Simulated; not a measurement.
# Simulated STM of Pt(100)-(2x1)-C, bridge site, part 2 of 2

Wanted: filled- and empty-state images of Pt(100)-(2x1)-C, bridge site.

Plane-wave DFT, PBEsol, built-in PAW (the session's first sound run).

So far, work function, upper face (eV): step 2 (relaxation) 5.90.

### Step 3. Band densities for the images (continued)

Band density in the ca plane at fractional y = 0.000, with atoms of Pt and C within 0.2 Å of it.

Ten steps, logarithmic in the rise over the least value, from '0' (0.00 Å⁻³) to '9' (0.56 Å⁻³), each cell a mean:
```
11221147999963111368787631000000000000000000
12222235898742111356787531000000000000000000
23333223566421222233555321000000000000000000
23333211333211222122333210000000000000000000
23333223566421222234565321000000000000000000
12222235898742111356787531000000000000000000
11221147999963111368888631000000000000000000
11211148999973101368888631100000000000000000
12222136899852111257876433210000000000000000
23333224677631222135654455421000000000000000
23433212344311222112334577531000000000000000
23433212344311222113334577531000000000000000
23333224677631222135654455421000000000000000
12222136899852111257876433210000000000000000
11211148999973101368888631100000000000000000
```
Columns run along c (16.0 Å, from fractional 0.29 to 0.94 of the cell), rows up along a (5.5 Å). Atoms in or near the plane, at fractional coordinates: Pt at (0.43, 0.00), Pt at (0.43, 0.50), Pt at (0.59, 0.99), Pt at (0.59, 0.51), C at (0.64, 0.25).

Band density in the ca plane at fractional y = 0.000, with atoms of Pt and C within 0.2 Å of it.

Values in units of 1e-1 Å⁻³, 8 rows by 16 columns, each cell a mean:
```
0.2 0.3 1.6 6.7 2.6 0.2 1.1 4.5 2.6 0.1 0.0 0.0 0.0 0.0 0.0 0.0
0.4 0.7 0.3 1.2 0.4 0.4 0.3 1.0 0.8 0.1 0.0 0.0 0.0 0.0 0.0 0.0
0.4 0.6 0.4 2.5 0.6 0.3 0.4 1.8 1.1 0.1 0.0 0.0 0.0 0.0 0.0 0.0
0.2 0.3 2.3 8.4 3.7 0.1 1.4 5.6 2.9 0.1 0.0 0.0 0.0 0.0 0.0 0.0
0.2 0.3 1.6 6.8 2.5 0.2 0.9 4.4 1.4 0.3 0.0 0.0 0.0 0.0 0.0 0.0
0.4 0.7 0.3 1.2 0.3 0.4 0.3 0.6 1.6 1.7 0.1 0.0 0.0 0.0 0.0 0.0
0.4 0.6 0.4 2.4 0.6 0.4 0.3 1.3 1.3 1.2 0.1 0.0 0.0 0.0 0.0 0.0
0.2 0.3 2.3 8.4 3.6 0.1 1.3 5.7 1.9 0.2 0.0 0.0 0.0 0.0 0.0 0.0
```
Columns run along c (16.0 Å, from fractional 0.29 to 0.94 of the cell), rows up along a (5.5 Å). Atoms in or near the plane, at fractional coordinates: Pt at (0.43, 0.00), Pt at (0.43, 0.50), Pt at (0.59, 0.99), Pt at (0.59, 0.51), C at (0.64, 0.25).

By hand: a state at energy E under a flat barrier decays with κ = 0.512 √(barrier in eV) Å⁻¹. For the window at +0.3 V the mean barrier is 5.92 − (+0.15) = 5.77 eV, so κ = 1.23 Å⁻¹ for states at the zone centre; the fit gives 1.37 Å⁻¹. It is larger, as for states with momentum along the surface, which decay faster.

Over the biases and setpoints the corrugation runs from 0.58 to 1.2 Å.

### Step 4. Varying the input

A run with a changed input: it repeats the earlier run that gave the images with kpoints.mp_grid.grid from [12, 22, 1] to [3, 6, 1]; its output block differs too.

Input file input.yaml:

```yaml
crystal:
  lattice:
    - [5.5437171645, 0.0, 0.0]
    - [0.0, 2.7718585823, 0.0]
    - [0.0, 0.0, 24.5393299853]
  atoms:
    - { symbol: Pt, position: [0.25, 0.5, 0.3463827254] }
    - { symbol: Pt, position: [0.75, 0.5, 0.3463827254] }
    - { symbol: Pt, position: [0.0, 0.0, 0.4262545068] }
    - { symbol: Pt, position: [0.5, 0.0, 0.4262545068] }
    - { symbol: Pt, position: [0.25, 0.5, 0.5051991852] }
    - { symbol: Pt, position: [0.75, 0.5, 0.5066753593] }
    - { symbol: Pt, position: [-0.0120255015, 0.0, 0.5896456684] }
    - { symbol: Pt, position: [0.5120255015, 0.0, 0.5896456684] }
    - { symbol: C, position: [0.25, 0.0, 0.635162564] }
kpoints:
  mp_grid: { grid: [3, 6, 1] }
hamiltonian:
  xc: pbesol
scf:
  occupations: { method: fermi_dirac, width: 0.05 }
  convergence: { dr2_threshold: 1.0e-09 }
  n_extra_bands: 20
efield:
  axis: 3
  dipole_correction: true
  ramp_position: 0.97
  ramp_width: 0.06
output:
  band_densities: [{ e_range: [-1.0, 0] }, { e_range: [0, 1.0] }]
  write_potential: true
  write_density: true
  volumetric_format: npy
```

Command:

```
> dft run input.yaml --threads 4 --pin off --max-ram 6144MiB --backend cpu --events-out ev --progress --plain --runs-dir out
```

Elapsed: 15 s, on 4 threads of Arm Neoverse V1, shared host; peak memory 1 GiB; 55 s of CPU time.

```csv
quantity,this run,earlier run,difference
"work function, upper face (eV)",5.911,5.916,-0.0055
"work function, lower face (eV)",5.736,5.803,-0.067
dipole along the normal (e·Å),-0.01480,-0.009611,-0.0052
decay constant at -1 V (Å⁻¹),1.474,1.445,0.029
"corrugation at -1 V, setpoint from 3.5 Å (Å)",0.7708,0.7853,-0.014
decay constant at +1 V (Å⁻¹),1.285,1.328,-0.043
"corrugation at +1 V, setpoint from 3.5 Å (Å)",1.019,1.009,0.0094
```

What moves beyond 0.01 in its unit (for the dipole 0.5 % and 5e-5 e·Å, for corrugations under 0.1 Å a tenth of their size): dipole along the normal (-0.00519 e·Å), work function, lower face (-0.0667 eV), decay constant at +1 V (-0.0431 Å⁻¹), decay constant at -1 V (+0.029 Å⁻¹) and corrugation at -1 V, setpoint from 3.5 Å (-0.0145 Å).

The change shows in the results, which are not taken further.

### Step 5. Varying the input

Another changed input: it repeats the earlier run that gave the images with total_charge to -1, crystal.symmetry to detect: false and kpoints.mp_grid.shift to [0.5, 0.5, 0.0]; its output block differs too.

input.yaml, as its differences from that of step 4:

```diff
@@ -15,4 +15,5 @@
     - { symbol: C, position: [0.25, 0.0, 0.635162564] }
+  symmetry: { detect: false }
 kpoints:
-  mp_grid: { grid: [3, 6, 1] }
+  mp_grid: { grid: [12, 22, 1], shift: [0.5, 0.5, 0.0] }
 hamiltonian:
@@ -33 +34,2 @@
   volumetric_format: npy
+total_charge: -1
```

Elapsed: 0.03 s, on 4 threads; peak memory 0.032 GiB.

The program refused the input before any cycle.

The program's message: “Error: efield: with total_charge ≠ 0 without external_charges — the saw-weighted dipole of a charged cell depends on the ramp position (the isolated-slab reference a dipole correction restores does no …”

### Step 6. Outcome

| Property | Result |
| --- | --- |
| work function | 5.92 eV |
| filled states, sample bias -0.3 V, setpoint the mean density at 3.5 Å | corrugation 0.98 Å, highest over C |
| filled states, sample bias -1 V, setpoint the mean density at 3.5 Å | corrugation 0.79 Å, highest over C |
| filled states, sample bias -2 V, setpoint the mean density at 3.5 Å | corrugation 0.58 Å, highest over C |
| empty states, sample bias +0.3 V, setpoint the mean density at 3.5 Å | corrugation 1.0 Å, highest over C |
| empty states, sample bias +1 V, setpoint the mean density at 3.5 Å | corrugation 1.0 Å, highest over C |
| empty states, sample bias +2 V, setpoint the mean density at 3.5 Å | corrugation 1.2 Å, highest over C |

**Reading.** The bright spots lie over C in the filled states and over C in the empty states, with corrugations from 0.58 to 1.2 Å. Between 3 and 5 Å the density falls as exp(−2κz) with κ from 1.26 to 1.47 Å⁻¹, so the current drops by a factor of 13 to 19 per ångström. The Tersoff-Hamann model takes an s-wave tip and leaves out forces between tip and sample. The in-plane cell was held at the value typed in, not relaxed. Spin-orbit coupling is left out, which matters for the bands of elements this heavy.

[Logs are printed without paths, hosts, clocks, repeated set-up lines and the standing remarks that a program may print on its own settings, such as how far it seeks lower states.]

[Hosts, paths, dates, database ids (printed as entryN), source tags and the programs' standing remarks are cut or masked in the printed files.]
